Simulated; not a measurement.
# Sharvin conductance of K (Im-3m), part 2 of 2

Aim: how many channels does K (Im-3m) offer at the Fermi level, and how does that depend on direction?

unnamed code; plane-wave DFT, PBE, PAW files; ballistic transport by layer matching (Landauer), zero bias.

So far, lead conductance per cell (G₀): step 3 (current along the normal of (100)) 1.22.

### 6. Transmission mesh of span 20 Å

This rung of the mesh ladder takes 6×6 points.

This step: plane-wave DFT, PBE, PAW files; ballistic transport by layer matching (Landauer), zero bias.

input.yaml

```yaml
crystal:
  lattice:
    - [4.6141833514, 0.0, 0.0]
    - [-1.5380611171, 4.3502937832, 0.0]
    - [0.0, 0.0, 7.5349298603]
  atoms:
    - { symbol: K, position: [0.0, 0.0, 0.0] }
    - { symbol: K, position: [0.5, 0.5, 0.5] }
hamiltonian:
  xc: pbe
scf:
  occupations: { method: fermi_dirac, width: 0.1 }
kpoints:
  mp_grid: { grid: [9, 9, 6] }
output:
  transmission: { leads: [[0, 0]], kmesh: [6, 6], e_range: [-0.27, 0.27], de: 0.036 }
```

Command:

```
> dft run input.yaml --threads 4 --pin off --max-ram 14336MiB --backend cpu --events-out ev --progress --plain --runs-dir out
```

Numbers of over 12 decimals in the logs are rounded to 6 here.

Log:

```text
[...]
Crystal: 2 atoms, lattice volume = 151.249 Å³
Basis set: ecut = 420 eV, 2965 PW (Γ)
Bands: 13, of which v1, the nominal top of the filled ones, is band 9 counted from 1 (8 counted from 0)
Symmetry: 16 space group operations
[...]
k-points: 100 of 486
[...]
SCF iter   1: F=—  HF=-3075.594023 eV  |F-HF|=—  |Δ(HF+E_count)|=         —  Δρ=3.26e-4  dr2=9.44e-5  ethr=1.77e-3  ⟨swp⟩=6.1  Hψ=8292  notcnv=0
[...]
SCF iter   6: F=-3075.593572 eV  HF=-3075.593572 eV  |F-HF|=8.49e-9  |Δ(HF+E_count)|=   7.13e-8  Δρ=3.38e-6  dr2=1.35e-8  ethr=5.56e-10  ⟨swp⟩=3.6  Hψ=4640  notcnv=0
SCF 1 converged in 6 iterations: F = -3075.593572 eV  dr2 = 1.35e-8
[...]
transmission: 20 of 130 steps passed
transmission: 30 of 130 steps passed
[...]
transmission: 130 of 130 steps passed
SCF converged after 6 iterations
Free energy (F): -3075.593572 eV
[...]
Internal energy: -3075.542645 eV  (E = F + TS)
E sigma→0 (E₀):  -3075.568109 eV
Entropy (-TS):   -0.050927 eV (-25.463 meV/atom)
Fermi energy:    1.655144 eV
[...]
--- Band table (eV; the first three rows and the last of 100) ---
  k-point 0: bands = [... 5 lower, -13.9488, -13.9488, -13.9487, -0.4680, 2.0952, 2.3217, 4.8018, 5.9047]
  k-point 1: bands = [... 5 lower, -13.9502, -13.9488, -13.9487, -0.3836, 1.4631, 2.9984, 4.8547, 5.7766]
  k-point 2: bands = [... 5 lower, -13.9540, -13.9488, -13.9487, -0.1338, 0.8117, 3.7861, 5.0090, 5.2809]
  k-point 99: bands = [... 5 lower, -13.9807, -13.9712, -13.9712, 2.2886, 2.2886, 3.1873, 3.1873, 4.8670]
--- Transmission ---
  basis      : 173 plane waves across, 10 finite elements along
  points     : 13, standing for a mesh of 6 x 6
[...]
crystal 0  : K2, at the sites [0, 0], period 7.5349 Å: whole cells are its period
[...]
filled         : 2.3 meV under the level at which it is neutral
    channels       : 9.722222e-1 a spin
[...]
slowest decay  : 0.2723 /Å at (0.3333, 0.3333)
```

Run time: 22 s. Hardware: 4 threads of Arm Neoverse V2, shared host; peak memory 0.62 GiB.

The run finished with changed settings (output.transmission.kmesh = [6, 6]); it serves as a test.

### 7. Transmission mesh of span 40 Å

This rung of the mesh ladder takes 10×10 points.

Edit input.yaml of step 6 so:

```diff
@@ -15,2 +15,6 @@
 output:
-  transmission: { leads: [[0, 0]], kmesh: [6, 6], e_range: [-0.27, 0.27], de: 0.036 }
+  transmission:
+    leads: [[0, 0]]
+    kmesh: [10, 10]
+    e_range: [-0.27, 0.27]
+    de: 0.036
```

Log:

```text
[...]
Crystal: 2 atoms, lattice volume = 151.249 Å³
Basis set: ecut = 420 eV, 2965 PW (Γ)
Bands: 13, of which v1, the nominal top of the filled ones, is band 9 counted from 1 (8 counted from 0)
Symmetry: 16 space group operations
[...]
k-points: 100 of 486
[...]
SCF iter   1: F=—  HF=-3075.594023 eV  |F-HF|=—  |Δ(HF+E_count)|=         —  Δρ=3.26e-4  dr2=9.44e-5  ethr=1.77e-3  ⟨swp⟩=6.1  Hψ=8292  notcnv=0
[...]
SCF iter   6: F=-3075.593572 eV  HF=-3075.593572 eV  |F-HF|=8.49e-9  |Δ(HF+E_count)|=   7.13e-8  Δρ=3.38e-6  dr2=1.35e-8  ethr=5.56e-10  ⟨swp⟩=3.6  Hψ=4640  notcnv=0
SCF 1 converged in 6 iterations: F = -3075.593572 eV  dr2 = 1.35e-8
[...]
transmission: 40 of 310 steps passed
transmission: 70 of 310 steps passed
[...]
transmission: 310 of 310 steps passed
SCF converged after 6 iterations
Free energy (F): -3075.593572 eV
[...]
Internal energy: -3075.542645 eV  (E = F + TS)
E sigma→0 (E₀):  -3075.568109 eV
Entropy (-TS):   -0.050927 eV (-25.463 meV/atom)
Fermi energy:    1.655144 eV
[...]
--- Band table (eV; the first three rows and the last of 100) ---
  k-point 0: bands = [... 5 lower, -13.9488, -13.9488, -13.9487, -0.4680, 2.0952, 2.3217, 4.8018, 5.9047]
  k-point 1: bands = [... 5 lower, -13.9502, -13.9488, -13.9487, -0.3836, 1.4631, 2.9984, 4.8547, 5.7766]
  k-point 2: bands = [... 5 lower, -13.9540, -13.9488, -13.9487, -0.1338, 0.8117, 3.7861, 5.0090, 5.2809]
  k-point 99: bands = [... 5 lower, -13.9807, -13.9712, -13.9712, 2.2886, 2.2886, 3.1873, 3.1873, 4.8670]
--- Transmission ---
  basis      : 173 plane waves across, 10 finite elements along
  points     : 31, standing for a mesh of 10 x 10
[...]
crystal 0  : K2, at the sites [0, 0], period 7.5349 Å: whole cells are its period
[...]
filled         : 4.1 meV over the level at which it is neutral
    channels       : 9.100000e-1 a spin
[...]
slowest decay  : 0.1809 /Å at (0.5000, 0.4000)
```

It took 49 s on 4 threads; peak memory 0.61 GiB; 3 min of CPU time.

The run finished with changed settings (output.transmission.kmesh = [10, 10]); it serves as a test.

### 8. Transmission mesh of span 130 Å: output.transmission.kmesh = [30, 30]

This rung of the mesh ladder takes 30×30 points.

Edit input.yaml of step 7 so:

```diff
@@ -17,3 +17,3 @@
     leads: [[0, 0]]
-    kmesh: [10, 10]
+    kmesh: [30, 30]
     e_range: [-0.27, 0.27]
```

Log:

```text
[...]
Crystal: 2 atoms, lattice volume = 151.249 Å³
Basis set: ecut = 420 eV, 2965 PW (Γ)
Bands: 13, of which v1, the nominal top of the filled ones, is band 9 counted from 1 (8 counted from 0)
Symmetry: 16 space group operations
[...]
k-points: 100 of 486
[...]
SCF iter   1: F=—  HF=-3075.594023 eV  |F-HF|=—  |Δ(HF+E_count)|=         —  Δρ=3.26e-4  dr2=9.44e-5  ethr=1.77e-3  ⟨swp⟩=6.1  Hψ=8292  notcnv=0
[...]
SCF iter   6: F=-3075.593572 eV  HF=-3075.593572 eV  |F-HF|=8.49e-9  |Δ(HF+E_count)|=   7.13e-8  Δρ=3.38e-6  dr2=1.35e-8  ethr=5.56e-10  ⟨swp⟩=3.6  Hψ=4640  notcnv=0
SCF 1 converged in 6 iterations: F = -3075.593572 eV  dr2 = 1.35e-8
[...]
transmission: 250 of 2410 steps passed
transmission: 490 of 2410 steps passed
[...]
transmission: 2410 of 2410 steps passed
SCF converged after 6 iterations
Free energy (F): -3075.593572 eV
[...]
Internal energy: -3075.542645 eV  (E = F + TS)
E sigma→0 (E₀):  -3075.568109 eV
Entropy (-TS):   -0.050927 eV (-25.463 meV/atom)
Fermi energy:    1.655144 eV
[...]
--- Band table (eV; the first three rows and the last of 100) ---
  k-point 0: bands = [... 5 lower, -13.9488, -13.9488, -13.9487, -0.4680, 2.0952, 2.3217, 4.8018, 5.9047]
  k-point 1: bands = [... 5 lower, -13.9502, -13.9488, -13.9487, -0.3836, 1.4631, 2.9984, 4.8547, 5.7766]
  k-point 2: bands = [... 5 lower, -13.9540, -13.9488, -13.9487, -0.1338, 0.8117, 3.7861, 5.0090, 5.2809]
  k-point 99: bands = [... 5 lower, -13.9807, -13.9712, -13.9712, 2.2886, 2.2886, 3.1873, 3.1873, 4.8670]
--- Transmission ---
  basis      : 173 plane waves across, 10 finite elements along
  points     : 241, standing for a mesh of 30 x 30
[...]
crystal 0  : K2, at the sites [0, 0], period 7.5349 Å: whole cells are its period
[...]
filled         : 4.5 meV under the level at which it is neutral
    channels       : 8.588889e-1 a spin
[...]
slowest decay  : 0.0426 /Å at (0.4667, 0.1000)
```

The job ended after 6 min (4 threads; peak memory 0.65 GiB).

Numbers from this step:

```yaml
ballistic_conductance_of_the_lead: 3.29e14 S/m²
estimated_errors_of_the_lead_s_conductance: 0, 2.3, 0.3 % (band edges, k-mesh, distance from neutral)
lead_conductance_per_cell: 0.8514 G₀
```

Per spin. Table of open channels, zone mean, lead by energy, zero at the Fermi level:

```tsv
energy (eV)	open channels, zone mean, lead
-0.270	0.73
-0.234	0.752
-0.198	0.766
-0.162	0.788
-0.126	0.792
-0.090	0.812
-0.054	0.821
-0.018	0.841
0.018	0.859
0.054	0.881
0.090	0.894
0.126	0.908
0.162	0.934
0.198	0.934
0.234	0.954
0.270	0.977
```

Open channels over k1 and k2. At -0.0180 eV from the Fermi level (the log's summary may quote the solved energy on the other side of it).

Ten even steps from '_' (0.00) to '@' (1.73), each cell a mean:
```
____..++++++++++++++++++++++++++++++....____________________
__--++++++++++++++++++++++++++++++++++++----________________
__++++++++++++++++++++++++++++++++++++++++++==______________
++++++++++++++++++++++++++++++++++++++++++++++++..__________
++++++++++++++++++++++++++++++++++++++++++++++++++--________
++++++++++++++++++++++++++++++++++++++++++++++++++++++______
++++++++++++++++++++++++++++++++++++++++++++++++++++++++____
++++++++++++++++++++++++++++++++++++++++++++++++++++++++--__
++++++++++++++++++++++++++++++++++++++++++++++++++++++++++..
++++++++++++++++++++++++++++++++++++++++++++++++++++++++++++
@@++++++++++++++++++++++++++++++++++++++++++++++++++++++++++
++++++++++++++++++++++++++++++++++++++++++++++++++++++++++++
++::++++++++++++++++++++++++++++++++++++++++++++++++++++++++
++__++++++++++++++++++++++++++++++++++++++++++++++++++++++++
++____++++++++++++++++++++++++++++++++++++++++++++++++++++++
++____::++++++++++++++++++++++++++++++++++++++++++++++++++++
++________==++++++++++++++++++++++++++++++++++++++++++++++++
++__________--++++++++++++++++++++++++++++++++++++++++++++++
..____________..++++++++++++++++++++++++++++++++++++++++++++
__________________====++++++++++++++++++++++++++++++++++++==
______________________----++++++++++++++++++++++++++++++--__
__________================++++@@++++++++++++++++++++....____
```
Columns: k1 (b1) from -0.5 to 0.467; rows upwards: k2 (b2) from -0.5 to 0.467.

K parallel (0, 0); listed up to 1.5 Å⁻¹. The Im kz of the slowest decaying states by energy, zero at the Fermi level:

```tsv
energy (eV)	decay 1 (Å⁻¹)	decay 2 (Å⁻¹)	decay 3 (Å⁻¹)	decay 4 (Å⁻¹)
-0.270	0.862	1.02	1.06	1.18
-0.234	0.859	1.02	1.06	1.17
-0.198	0.855	1.01	1.06	1.17
-0.162	0.852	1.01	1.05	1.16
-0.126	0.848	1.00	1.05	1.16
-0.090	0.845	0.997	1.05	1.16
-0.054	0.841	0.992	1.04	1.15
-0.018	0.838	0.987	1.04	1.15
0.018	0.834	0.981	1.04	1.15
0.054	0.831	0.976	1.03	1.14
0.090	0.827	0.971	1.03	1.14
0.126	0.823	0.966	1.02	1.13
0.162	0.820	0.960	1.02	1.13
0.198	0.816	0.955	1.02	1.13
0.234	0.812	0.949	1.01	1.12
0.270	0.809	0.944	1.01	1.12
```

### 9. Conductance against the mesh

This step: plane-wave DFT, PBE, PAW files; ballistic transport by layer matching (Landauer), zero bias; conductance against the mesh across the current.

The ballistic conductance of the lead by span of the mesh:

```tsv
span of the mesh (Å)	ballistic conductance of the lead (S/m²)
20.0	3.6e14
40.0	3.4e14
70.0	3.3e14
130.0	3.3e14
```

### 10. Results

| Item | Value |
| --- | --- |
| Sharvin conductance along the normal of (100) | 3.3e14 S/m² |
| Sharvin conductance along the normal of (110) | 3.3e14 S/m² |
| DOS at the Fermi level per atom | 0.789 states/eV an atom |
| r.m.s. Fermi speed | 7.9e5 m/s |
| resistivity × relaxation time | 2.9e-21 Ω m s |

**Reading.** K (Im-3m) conducts ballistically at 0.33 to 0.33×10¹⁵ S/m², below copper's free-electron value, G0 k_F²/4π = 1.14×10¹⁵ S/m² for k_F = 1.36 Å⁻¹. The mean over these directions is 0.33×10¹⁵ S/m²; for a spherical Fermi surface 3/(4 G/A) would give ρλ = 23×10⁻¹⁶ Ω m², and narrow wires want a small ρλ. The best direction conducts 1.1 % more than the worst; with an error estimate of up to 8.8 % on each value, that isn't resolved. With the measured resistivity, 7.47 µΩ cm at 300 K (CRC Handbook of Chemistry and Physics, 84th ed., 2003, Electrical Resistivity of Pure Metals), ρτ gives a relaxation time of 39 fs and a mean free path near 30 nm. A ballistic conductance counts channels; it says nothing of how often electrons scatter. Among the rungs at advised settings, the program's error estimates for the conductances, leads' steps apart, run from 5.1 to 8.8 %.

[Logs are printed without paths, hosts, clocks, repeated set-up lines and the standing remarks that a program may print on its own settings, such as how far it seeks lower states.]

[Hosts, paths, dates, database ids (printed as entryN), source tags and the programs' standing remarks are cut or masked in the printed files.]
